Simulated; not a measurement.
**Electron–phonon scattering in Ti-Pt-Pt-Ti stack of (100) layers**

The plan: relax Ti-Pt-Pt-Ti stack of (100) layers, check its phonons, and, if the lattice is stable, compute its Eliashberg function and ρ(T).

Program: an electronic-structure code. Level of theory: DFT PBEsol, scalar-relativistic, plane waves, PAW; PAW set soft_1. Results are calculated unless marked as measured.

Report form: the programs' logs are mostly left out.

**1. The starting structure**

The cell holds 4 atoms: 2 Ti and 2 Pt. Cell: a = 2.772 Å, b = 2.772 Å, c = 16.880 Å, α = 90.0°, β = 90.0°, γ = 90.0°. Vacuum lies along c.

Coordinates:

```cif
data_structure
_symmetry_space_group_name_H-M 'P 1'
_symmetry_Int_Tables_number 1
_cell_length_a 2.7719
_cell_length_b 2.7719
_cell_length_c 16.8800
_cell_angle_alpha 90.000
_cell_angle_beta 90.000
_cell_angle_gamma 90.000
_cell_volume 129.69
loop_
_atom_site_label
_atom_site_type_symbol
_atom_site_fract_x
_atom_site_fract_y
_atom_site_fract_z
_atom_site_occupancy
Ti1 Ti 0.00000 0.00000 0.32583 1
Pt2 Pt 0.50000 0.50000 0.44194 1
Pt3 Pt 0.00000 0.00000 0.55806 1
Ti4 Ti 0.50000 0.50000 0.67417 1
```

**2. Rough relaxation**

Large forces or a large pressure at the start call for a first relaxation with loose thresholds.

The input, input.yaml:

```yaml
crystal:
  lattice:
    - [2.77186, 0.0, 0.0]
    - [0.0, 2.77186, 0.0]
    - [0.0, 0.0, 16.88]
  atoms:
    - { symbol: Ti, position: [0.0, 0.0, 0.32582938] }
    - { symbol: Pt, position: [0.5, 0.5, 0.44194313] }
    - { symbol: Pt, position: [0.0, 0.0, 0.55805687] }
    - { symbol: Ti, position: [0.5, 0.5, 0.67417062] }
  periodic: [true, true, false]
kpoints:
  mp_grid: { grid: [8, 8, 1] }
hamiltonian:
  xc: pbesol
  pseudopotentials: { kind: paw, paw: { folder: soft_1 }, xc_functional: pbe }
scf:
  occupations: { method: gaussian, width: 0.1 }
output:
  forces: true
  stress: true
  eigenvalues: true
relax:
  adjacent_minimum: "off"
  f_tol: 0.05
  max_steps: 80
  cell: { stress_2d_tol: 0.02 }
```

Launch:

```bash
> dft run input.yaml --threads 4 --pin off --max-ram 12288MiB --backend cpu --events-out ev --progress --plain --runs-dir out
```

Elapsed: 26 s, on 4 threads of Arm Neoverse V1, shared host; peak memory 0.68 GiB.

Step by step:

| step | energy less that of the first step (eV) | largest force component (eV/Å) | volume (Å³) |
| --- | --- | --- | --- |
| 1 | 0.0000 | 1.7216 | 273.21 |
| 2 | -0.0961 | 1.1702 | 258.18 |
| 3 | -0.2187 | 0.2772 | 266.67 |
| 4 | -0.2282 | 0.1465 | 264.66 |
| 5 | -0.2330 | 0.0191 | 265.86 |
| 6 | -0.2331 | 0.0071 | 266.17 |
| 7 | -0.2331 | 0.0001 | 266.31 |
| 8* | -0.2326 | 0.0001 | 266.31 |

Relaxation steps marked * repeat the geometry before them on a plane-wave basis chosen anew for their cell, so energy and pressure can jump there.

Forces are held to the 16 operations that the run works with; a distortion that breaks them can't arise in this run.

| cell as run | before | after | change |
| --- | --- | --- | --- |
| a (Å) | 2.772 | 2.737 | -1.3 % |
| b (Å) | 2.772 | 2.737 | -1.3 % |

The atoms that moved most (Å, along periodic axes as changes of fractional coordinates times the final cell, across vacuum about the mean position):

| atom | dx | dy | dz | length |
| --- | --- | --- | --- | --- |
| Pt3 | 0.000 | 0.000 | 0.097 | 0.097 |
| Pt2 | 0.000 | 0.000 | -0.097 | 0.097 |
| Ti4 | 0.000 | 0.000 | -0.028 | 0.028 |
| Ti1 | 0.000 | 0.000 | 0.028 | 0.028 |

The relaxed structure:

```xyz
4
Lattice="2.7366 0.0000 0.0000 0.0000 2.7366 0.0000 0.0000 0.0000 35.5600" Properties=species:S:1:pos:R:3
Ti    0.0000    0.0000    5.5278
Pt    1.3683    1.3683    7.3629
Pt    0.0000    0.0000    9.5171
Ti    1.3683    1.3683   11.3522
```

This step gave:

- metallic on mesh: yes
- gap on the k-mesh: 0 eV

The relaxation ends with a largest force component of 1.4e-4 eV/Å.

**3. Relaxing cell and atoms**

Lattice constant and positions set the bands and the force constants, so the cell is relaxed first.

input.yaml, the sections that differ from step 2:

```yaml
crystal:
  lattice:
    - [2.7366152487, 0.0, 0.0]
    - [0.0, 2.7366152487, 0.0]
    - [0.0, 0.0, 35.5600002624]
  atoms:
    - { symbol: Ti, position: [0.0, 0.0, 0.1554512537] }
    - { symbol: Pt, position: [0.5, 0.5, 0.2070550276] }
    - { symbol: Pt, position: [0.0, 0.0, 0.2676356326] }
    - { symbol: Ti, position: [0.5, 0.5, 0.3192394065] }
  periodic: [true, true, false]
kpoints:
  mp_grid: { grid: [10, 10, 1] }
relax:
  adjacent_minimum: "off"
  f_tol: 0.005
  max_steps: 80
  cell: { stress_2d_tol: 0.02 }
# hamiltonian, scf, output: as in step 2
```

It took 26 s on 4 threads; peak memory 0.7 GiB; 100 s of CPU time.

The steps of the relaxation:

| step | energy less that of the first step (eV) | largest force component (eV/Å) | volume (Å³) |
| --- | --- | --- | --- |
| 1 | 0.0000 | 0.0316 | 266.31 |
| 2 | 0.0014 | 0.1159 | 266.95 |
| 3 | -0.0005 | 0.0114 | 266.77 |
| 4 | -0.0005 | 0.0081 | 266.92 |
| 5 | -0.0005 | 0.0004 | 266.99 |
| 6 | -0.0005 | 0.0004 | 266.99 |

The log counts 1 steps on a newly chosen plane-wave basis, not all of them marked here; energy and pressure can jump at such steps. Relaxation step 2 was tried and not accepted.

| cell as run | before | after | change |
| --- | --- | --- | --- |
| a (Å) | 2.737 | 2.740 | +0.1 % |
| b (Å) | 2.737 | 2.740 | +0.1 % |

The atoms that moved most (Å, along periodic axes as changes of fractional coordinates times the final cell, across vacuum about the mean position):

| atom | dx | dy | dz | length |
| --- | --- | --- | --- | --- |
| Ti1 | 0.000 | 0.000 | 0.011 | 0.011 |
| Ti4 | 0.000 | 0.000 | -0.011 | 0.011 |

The relaxed structure:

```xyz
4
Lattice="2.7401 0.0000 0.0000 0.0000 2.7401 0.0000 0.0000 0.0000 35.5600" Properties=species:S:1:pos:R:3
Ti    0.0000    0.0000    5.5390
Pt    1.3700    1.3700    7.3675
Pt    0.0000    0.0000    9.5125
Ti    1.3700    1.3700   11.3410
```

**4. Tight relaxation**

Phonons are second derivatives about the minimum, so the remaining forces must be small: the thresholds are tightened.

input.yaml, the sections that differ from step 3:

```yaml
crystal:
  lattice:
    - [2.7400994012, 0.0, 0.0]
    - [0.0, 2.7400994012, 0.0]
    - [0.0, 0.0, 35.5600002624]
  atoms:
    - { symbol: Ti, position: [0.0, 0.0, 0.1557636469] }
    - { symbol: Pt, position: [0.5, 0.5, 0.2071850094] }
    - { symbol: Pt, position: [0.0, 0.0, 0.2675056508] }
    - { symbol: Ti, position: [0.5, 0.5, 0.3189270133] }
  periodic: [true, true, false]
kpoints:
  mp_grid: { grid: [9, 9, 1] }
scf:
  occupations: { method: methfessel_paxton, width: 0.2 }
relax:
  adjacent_minimum: "off"
  f_tol: 0.001
  max_steps: 60
  cell: { stress_2d_tol: 0.002 }
# hamiltonian, output: as in step 3
```

Elapsed: 27 s, on 4 threads; peak memory 0.69 GiB; 1.7 min of CPU time.

The steps of the relaxation:

| step | energy less that of the first step (eV) | largest force component (eV/Å) | volume (Å³) |
| --- | --- | --- | --- |
| 1 | 0.0000 | 0.1176 | 266.99 |
| 2 | -0.0058 | 0.0946 | 264.20 |
| 3 | -0.0067 | 0.0244 | 263.17 |
| 4 | -0.0068 | 0.0023 | 263.67 |
| 5 | -0.0069 | 0.0011 | 263.61 |
| 6 | -0.0069 | 0.0000 | 263.62 |
| 7 | -0.0066 | 0.0001 | 263.62 |
| 8 | -0.0066 | 0.0000 | 263.62 |
| 9 | -0.0066 | 0.0000 | 263.62 |

The log counts 2 steps on a newly chosen plane-wave basis, not all of them marked here; energy and pressure can jump at such steps.

| cell as run | before | after | change |
| --- | --- | --- | --- |
| a (Å) | 2.740 | 2.723 | -0.6 % |
| b (Å) | 2.740 | 2.723 | -0.6 % |

The atoms that moved most (Å, along periodic axes as changes of fractional coordinates times the final cell, across vacuum about the mean position):

| atom | dx | dy | dz | length |
| --- | --- | --- | --- | --- |
| Ti1 | 0.000 | 0.000 | -0.037 | 0.037 |
| Ti4 | 0.000 | 0.000 | 0.037 | 0.037 |

Final coordinates:

```xyz
4
Lattice="2.7228 0.0000 0.0000 0.0000 2.7228 0.0000 0.0000 0.0000 35.5600" Properties=species:S:1:pos:R:3
Ti    0.0000    0.0000    5.5022
Pt    1.3614    1.3614    7.3653
Pt    0.0000    0.0000    9.5147
Ti    1.3614    1.3614   11.3778
```

The relaxation ends with a largest force component of 1.3e-5 eV/Å.

**5. Phonons: q 2×2×1, k 6×6×1**

Before any scattering is computed, the phonons show whether the structure is a minimum.

input.yaml, the sections that differ from step 4:

```yaml
crystal:
  lattice:
    - [2.7227743583, 0.0, 0.0]
    - [0.0, 2.7227743583, 0.0]
    - [0.0, 0.0, 35.5600002624]
  atoms:
    - { symbol: Ti, position: [0.0, 0.0, 0.1547313217] }
    - { symbol: Pt, position: [0.5, 0.5, 0.2071222835] }
    - { symbol: Pt, position: [0.0, 0.0, 0.2675683767] }
    - { symbol: Ti, position: [0.5, 0.5, 0.3199593385] }
  periodic: [true, true, false]
kpoints:
  mp_grid: { grid: [6, 6, 1] }
output:
  eigenvalues: true
phonons:
  method: dfpt
  qmesh: [2, 2, 1]
  temperatures: { t_max: 1000, t_step: 50 }
  qpath:
    path: [[0.0, 0.0, 0.0], [0.0, 0.5, 0.0], [0.5, 0.5, 0.0], [0.0, 0.0, 0.0]]
    npoints: 10
# hamiltonian, scf: as in step 4
# relax: removed
```

Run time: 2.8 min. Hardware: 4 threads; peak memory 1.1 GiB.

Numbers from this step:

```
zero point energy                                                              : 0.1195 eV/cell
share of imaginary modes in the plain interpolation between solved wavevectors : 0
highest frequency, solved or plainly interpolated                              : 290.9 cm⁻¹
```

Solved on the 2×2×1 mesh alone; all other wavevectors are interpolated. Phonon branches along the path, in cm⁻¹:

| point | branch 1 | branch 2 | branch 3 | branch 4 | branch 9 | branch 10 | branch 11 | branch 12 |
| --- | --- | --- | --- | --- | --- | --- | --- | --- |
| Γ | 0 | 0 | 0 | 51 | 140 | 140 | 226 | 253 |
| halfway | 57 | 64 | 68 | 96 | 208 | 215 | 216 | 227 |
| X | 88 | 88 | 101 | 101 | 212 | 212 | 272 | 272 |
| halfway | 122 | 122 | 133 | 133 | 215 | 215 | 280 | 280 |
| M | 122 | 122 | 133 | 133 | 282 | 282 | 291 | 291 |
| halfway | 85 | 95 | 127 | 138 | 211 | 215 | 218 | 219 |
| Γ | 0 | 0 | 0 | 51 | 140 | 140 | 226 | 253 |

Among the solved wavevectors the lowest mode, translations apart, is 51 cm⁻¹, so these are real on this k mesh.

**6. Electron–phonon run: q 2×2×1, k 6×6×1, scattering 12×12×1**

A first run on coarse meshes.

input.yaml: that of step 5 with these lines changed.

```diff
@@ -27 +27,6 @@
     npoints: 10
+  electrical_resistivity:
+    mesh: [12, 12, 1]
+    temperatures: [20.0, 50.0, 77.0, 100.0, 150.0, 200.0, 300.0, 400.0, 600.0, 800.0]
+  superconductivity: { mesh: [12, 12, 1], eliashberg_equations: false }
+  electron_occupations: "off"
```

Elapsed: 3.4 min, on 4 threads; peak memory 2.6 GiB.

This step gave:

| Property | Result |
| --- | --- |
| cell height | 35.56 Å |
| sheet resistance 300K | 153.4 Ω/square, mean in the plane |
| resistivity at 300 K | 54.54 μΩ cm, mean of the axes, of the whole cell with its vacuum |
| coupling constant λ | 0.406 |
| density of states at the Fermi level | 2.519 states/eV a spin and cell |
| log mean phonon energy ħω_log | 18.95 meV |
| transport coupling constant λ_tr | 0.4569, 0.4569, 0 (xx, yy, zz) |
| Drude plasma energy | 2.978, 2.978, 0 eV (xx, yy, zz), of the whole cell with its vacuum |
| second-moment phonon energy ħω₂ | 21.43 meV |

Some points of the scattering mesh along the symmetry lines, up to three branches each (those of largest λ), at most 39 rows; the frequencies are those of the scattering step, which can differ from the solved and plainly interpolated ones; single rows converge slowly. Mode couplings:

| q1 | q2 | q3 | branch | ħω (meV) | λ_q | half width (meV) |
| --- | --- | --- | --- | --- | --- | --- |
| 0 | 0.3333 | 0 | 2 | 8.92 | 0.0364 | 0.0229 |
| 0 | 0.3333 | 0 | 11 | 30.38 | 0.0453 | 0.331 |
| 0 | 0.3333 | 0 | 12 | 30.57 | 0.0541 | 0.4 |
| 0.0833 | 0.5 | 0 | 5 | 15.04 | 0.0289 | 0.0517 |
| 0.0833 | 0.5 | 0 | 7 | 17.1 | 0.0408 | 0.0945 |
| 0.0833 | 0.5 | 0 | 8 | 17.1 | 0.0408 | 0.0945 |
| 0.4167 | 0.5 | 0 | 1 | 15.24 | 0.0419 | 0.0771 |
| 0.4167 | 0.5 | 0 | 3 | 16.44 | 0.11 | 0.235 |
| 0.4167 | 0.5 | 0 | 4 | 16.44 | 0.11 | 0.235 |
| 0.3333 | 0.3333 | 0 | 4 | 17.93 | 0.0584 | 0.149 |
| 0.3333 | 0.3333 | 0 | 10 | 30.73 | 0.0622 | 0.465 |
| 0.3333 | 0.3333 | 0 | 12 | 31.63 | 0.0771 | 0.61 |

Some states were left unconverged by the eigensolver. By its own test the run is not converged in the mesh. λ = 0.406 and 153 Ω per square at 300 K. The run's own test puts 46 % between its two finest meshes on the component of the resistivity at 300 K that moves most, so it is not converged. By the run's own test λ moves by 15 % between its two finest scattering meshes.

**7. Coupling and resistivity: q 3×3×1, k 9×9×1, scattering 12×12×1**

The next rung changes the q mesh, which sets the reach of the force constants and couplings; the k mesh of the density and its response; the phonon self-energy between the q points, now taken in.

input.yaml: that of step 6 with these lines changed.

```diff
@@ -12,3 +12,3 @@
 kpoints:
-  mp_grid: { grid: [6, 6, 1] }
+  mp_grid: { grid: [9, 9, 1] }
 hamiltonian:
@@ -22,3 +22,3 @@
   method: dfpt
-  qmesh: [2, 2, 1]
+  qmesh: [3, 3, 1]
   temperatures: { t_max: 1000, t_step: 50 }
@@ -30,3 +30,2 @@
     temperatures: [20.0, 50.0, 77.0, 100.0, 150.0, 200.0, 300.0, 400.0, 600.0, 800.0]
-  superconductivity: { mesh: [12, 12, 1], eliashberg_equations: false }
-  electron_occupations: "off"
+  superconductivity: { mesh: [12, 12, 1] }
```

The job ended after 9.3 min (4 threads; peak memory 3.9 GiB).

This step gave:

```
zero point energy                                 : 0.1091 eV/cell
highest frequency, solved or plainly interpolated : 248.9 cm⁻¹
sheet resistance 300K                             : 204.2 Ω/square, mean in the plane
resistivity at 300 K                              : 72.6 μΩ cm, mean of the axes, of the whole cell with its vacuum
coupling constant λ                               : 0.5561
density of states at the Fermi level              : 2.512 states/eV a spin and cell
log mean phonon energy ħω_log                     : 13.84 meV
transport coupling constant λ_tr                  : 0.6306, 0.6306, 0 (xx, yy, zz)
Drude plasma energy                               : 2.983, 2.983, 0 eV (xx, yy, zz), of the whole cell with its vacuum
second-moment phonon energy ħω₂                   : 16.15 meV
```

By its own test the run is not converged in the mesh. λ = 0.556 and 204 Ω per square at 300 K, against 0.406 and 153 in the run with q 2×2×1, k 6×6×1, scattering 12×12×1 (+37.0 % and +33.1 %). N(E_F) moves by -0.3 % and the coupling-weighted phonon energy by -24.6 %; λ goes as N/ω², which would give +75.4 % if the matrix elements stayed. The run's own test puts 55 % between its two finest meshes on the component of the resistivity at 300 K that moves most, more than that change; on the next coarser mesh the mean ρ changes by +40.5 % between the two runs, against +33.1 % on the finest. By the run's own test λ moves by 19 % between its two finest scattering meshes.

**8. Electron–phonon run: phonons at a Fermi–Dirac width of 0.05 eV**

The phonons between the solved wavevectors can be interpolated plainly or with the electrons' self-energy, which keeps Kohn anomalies.

input.yaml: that of step 7 with these lines changed.

```diff
@@ -12,3 +12,3 @@
 kpoints:
-  mp_grid: { grid: [9, 9, 1] }
+  mp_grid: { grid: [6, 6, 1] }
 hamiltonian:
@@ -22,3 +22,3 @@
   method: dfpt
-  qmesh: [3, 3, 1]
+  qmesh: [2, 2, 1]
   temperatures: { t_max: 1000, t_step: 50 }
@@ -30,2 +30,2 @@
     temperatures: [20.0, 50.0, 77.0, 100.0, 150.0, 200.0, 300.0, 400.0, 600.0, 800.0]
-  superconductivity: { mesh: [12, 12, 1] }
+  electron_occupations: { method: fermi_dirac, width: 0.05 }
```

Elapsed: 4.4 min, on 4 threads; peak memory 3.7 GiB.

The run ended with an error.

**9. Resistivity: scattering mesh 20×20×1**

The next rung changes the scattering mesh, which samples the Fermi surface.

input.yaml, the sections that differ from step 8:

```yaml
kpoints:
  mp_grid: { grid: [9, 9, 1] }
phonons:
  method: dfpt
  qmesh: [3, 3, 1]
  temperatures: { t_max: 1000, t_step: 50 }
  qpath:
    path: [[0.0, 0.0, 0.0], [0.0, 0.5, 0.0], [0.5, 0.5, 0.0], [0.0, 0.0, 0.0]]
    npoints: 10
  electrical_resistivity:
    mesh: [20, 20, 1]
    temperatures: [20.0, 50.0, 77.0, 100.0, 150.0, 200.0, 300.0, 400.0, 600.0, 800.0]
  superconductivity: { mesh: [20, 20, 1] }
# crystal, hamiltonian, scf, output: as in step 8
```

Elapsed: 9.5 min, on 4 threads; peak memory 3.9 GiB; 37 min of CPU time.

This step gave:

```
sheet resistance 300K                : 246.6 Ω/square, mean in the plane
resistivity at 300 K                 : 87.68 μΩ cm, mean of the axes, of the whole cell with its vacuum
coupling constant λ                  : 0.5096
density of states at the Fermi level : 2.347 states/eV a spin and cell
log mean phonon energy ħω_log        : 13.94 meV
transport coupling constant λ_tr     : 0.6322, 0.6322, 0 (xx, yy, zz)
Drude plasma energy                  : 2.709, 2.709, 0 eV (xx, yy, zz), of the whole cell with its vacuum
second-moment phonon energy ħω₂      : 16.39 meV
```

By its own test the run is not converged in the mesh. λ = 0.510 and 247 Ω per square at 300 K, against 0.556 and 204 in the run with q 3×3×1, k 9×9×1, scattering 12×12×1 (-8.4 % and +20.8 %). By the run's own test λ moves by 10 % between its two finest scattering meshes.

(Part 1 of 2 ends here.)

[Logs are printed without paths, hosts, clocks, repeated set-up lines and the standing remarks that a program may print on its own settings, such as how far it seeks lower states.]

[Hosts, paths, dates, database ids (printed as entryN), source tags and the programs' standing remarks are cut or masked in the printed files.]
